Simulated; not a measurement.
## Moving the knobs of a GW run on GeSO (1T monolayer (Janus))

A base run on GeSO (1T monolayer (Janus)), then changed inputs.

Main program and level: unnamed code; G0W0 on LDA, plane waves, PAW; PAW set soft_1.

Most raw output is cut from this account.

In doubt: GW ran without a cut-off Coulomb interaction for the vacuum (step 4), so the values of those runs are not to be relied on.

## (1) Set-up

The cell holds 3 atoms: 1 Ge, 1 O and 1 S. Cell: a = 3.124 Å, b = 3.124 Å, c = 27.900 Å, α = 90.0°, β = 90.0°, γ = 120.0°. Vacuum lies along c.

As a file:

```cif
data_structure
_symmetry_space_group_name_H-M 'P 1'
_symmetry_Int_Tables_number 1
_cell_length_a 3.1242
_cell_length_b 3.1242
_cell_length_c 27.9000
_cell_angle_alpha 90.000
_cell_angle_beta 90.000
_cell_angle_gamma 120.000
_cell_volume 235.84
loop_
_atom_site_label
_atom_site_type_symbol
_atom_site_fract_x
_atom_site_fract_y
_atom_site_fract_z
_atom_site_occupancy
Ge1 Ge 0.00000 0.00000 0.50925 1
O2 O 0.33333 0.66667 0.54173 1
S3 S 0.66667 0.33333 0.45827 1
```

The structure was relaxed with LDA. The runs that relaxed it are not among those shown. The Coulomb interaction is cut off across the vacuum.

## (2) The base run: 3×3×1 mesh, 212 empty bands, screening to 54 eV, PAW set soft_1 files

Now the one-shot GW correction: screening in the RPA, then the self-energy of the levels asked for. This step takes PAW set soft_1 files.

The input, input.yaml:

```yaml
crystal:
  lattice:
    - [3.1242280959, 0.0, 0.0]
    - [-1.5621140479, 2.7056608982, 0.0]
    - [0.0, 0.0, 27.9]
  atoms:
    - { symbol: Ge, position: [0.0, 0.0, 0.5092491062] }
    - { symbol: O, position: [0.3333333333, 0.6666666667, 0.5417298871] }
    - { symbol: S, position: [0.6666666667, 0.3333333333, 0.4582701129] }
  periodic: [true, true, false]
kpoints:
  mp_grid: { grid: [3, 3, 1] }
hamiltonian:
  xc: lda
  pseudopotentials: { kind: paw, paw: { folder: soft_1 }, xc_functional: pbe }
scf:
  occupations: { method: fixed }
gw:
  n_empty_bands: 212
  ecut_chi: 54.0
  qp_bands: [v2, c2]
  qp_kpoints: band_edges
  screening: { model: contour_deformation }
```

Command:

```
> dft run input.yaml --threads 4 --pin off --max-ram 17510MiB --backend cpu --events-out ev --progress --plain --runs-dir out
```

Run time: 12 s. Hardware: 4 threads of Arm Neoverse V1, shared host; peak memory 1.2 GiB; 43 s of CPU time.

Numbers from this step:

| Item | Value |
| --- | --- |
| bands summed | 225 |
| plane waves in the screening matrix | 195 |
| q-points in the mesh | 9 |
| G0W0 gap on the mesh | 0.7107 eV |
| k of the valence top | 0, 0, 0 |
| k of the conduction bottom | 0, 0, 0 |
| starting gap on the mesh | 0.4168 eV |
| Z at the valence top | 0.5319 |
| Z at the conduction bottom | 0.5615 |
| least direct G0W0 gap on the computed points | 0.7107 eV |

The gap on the mesh goes from 0.42 eV to 0.71 eV, a correction of +0.29 eV. The program marks an edge row as in doubt. Between the two edge states, bare exchange in place of the xc potential would open the gap by 7.18 eV, and correlation takes back 6.89 eV.

## (3) Variant: taller cell

The cell differs from the one that the last finished run ended in (c 27.900 → 39.900 Å).

input.yaml, the sections that differ from step 2:

```yaml
crystal:
  lattice:
    - [3.1242280959, 0.0, 0.0]
    - [-1.5621140479, 2.7056608982, 0.0]
    - [0.0, 0.0, 39.9]
  atoms:
    - { symbol: Ge, position: [0.0, 0.0, 0.5064674201] }
    - { symbol: O, position: [0.3333333333, 0.6666666667, 0.5291795451] }
    - { symbol: S, position: [0.6666666667, 0.3333333333, 0.4708204549] }
  periodic: [true, true, false]
gw:
  n_empty_bands: 303
  ecut_chi: 54.0
  qp_bands: [v2, c2]
  qp_kpoints: band_edges
  screening: { model: contour_deformation }
# kpoints, hamiltonian, scf: as in step 2
```

Run time: 29 s. Hardware: 4 threads; peak memory 2 GiB.

The G0W0 gap on the mesh is 0.710 eV.

Against the base:

```tsv
setting	base	variant
empty bands	212	303
cell height (Å)	27.9	39.9
```

```tsv
quantity	variant	base
starting gap on the mesh	0.417	0.417
G0W0 gap on the mesh	0.710	0.711
least direct G0W0 gap on the computed points	0.710	0.711
Z at the valence top	0.532	0.532
Z at the conduction bottom	0.561	0.561
```

## (4) Variant: repeated sheets, Coulomb interaction not cut

The cell differs from the one that the last finished run ended in (c 39.900 → 26.400 Å).

input.yaml, the sections that differ from step 3:

```yaml
crystal:
  lattice:
    - [3.1242280959, 0.0, 0.0]
    - [-1.5621140479, 2.7056608982, 0.0]
    - [0.0, 0.0, 26.4]
  atoms:
    - { symbol: Ge, position: [0.0, 0.0, 0.5097746236] }
    - { symbol: O, position: [0.3333333333, 0.6666666667, 0.5441009034] }
    - { symbol: S, position: [0.6666666667, 0.3333333333, 0.4558990966] }
  periodic: [true, true, true]
gw:
  n_empty_bands: 201
  ecut_chi: 54.0
  qp_bands: [v2, c2]
  qp_kpoints: band_edges
  screening: { model: contour_deformation }
# kpoints, hamiltonian, scf: as in step 3
```

It took 9.6 s on 4 threads; peak memory 1.1 GiB.

Against the base:

```tsv
setting	base	variant
empty bands	212	201
cell height (Å)	27.9	26.4
Coulomb cut-off	across the vacuum	none
```

```tsv
quantity	variant	base
starting gap on the mesh	0.413	0.417
G0W0 gap on the mesh	0.709	0.711
least direct G0W0 gap on the computed points	0.709	0.711
Z at the valence top	0.540	0.532
Z at the conduction bottom	0.570	0.561
```

## (5) What came out

| Item | Value |
| --- | --- |
| base | 0.71 eV, 12 s |
| taller cell | 0.71 eV, 29 s |
| repeated sheets, Coulomb interaction not cut | 0.71 eV, 9.6 s |

In words: Taller cell: the gap moves by −0.001 eV and the time by a factor of 2.5. The variant differs from the base in empty bands and cell height together, so the change can't be laid to one of them. Repeated sheets, Coulomb interaction not cut: the gap moves by −0.002 eV; such settings are too crude to quote. The variant differs from the base in empty bands, cell height and Coulomb cut-off together, so the change can't be laid to one of them. All runs here use a coarse mesh and modest cutoffs; they test settings and are not final values. Mesh or cutoff lie under what a gap needs, so these runs test behaviour and cost; their gaps are not to be quoted. The mesh in the plane is coarse for a sheet; gap and any exciton binding can still move on denser ones. The many-body steps are scalar-relativistic: spin-orbit coupling is not in them. The program marks a band-edge row as in doubt, so the gap is less sure than its digits.

[Paths, hosts, dates, memory and timing lines, banners, echoed tables and standing remarks are left out of the program output.]

[Logs are printed without paths, hosts, clocks, repeated set-up lines and the standing remarks that a program may print on its own settings, such as how far it seeks lower states.]

[Runs of the session that timed out or met a known fault of the program may be left out.]

[Cells called generated may have been cut or substituted from an entry of the Crystallography Open Database or the Materials Project.]

[Hosts, paths, dates, database ids (printed as entryN), source tags and the programs' standing remarks are cut or masked in the printed files.]
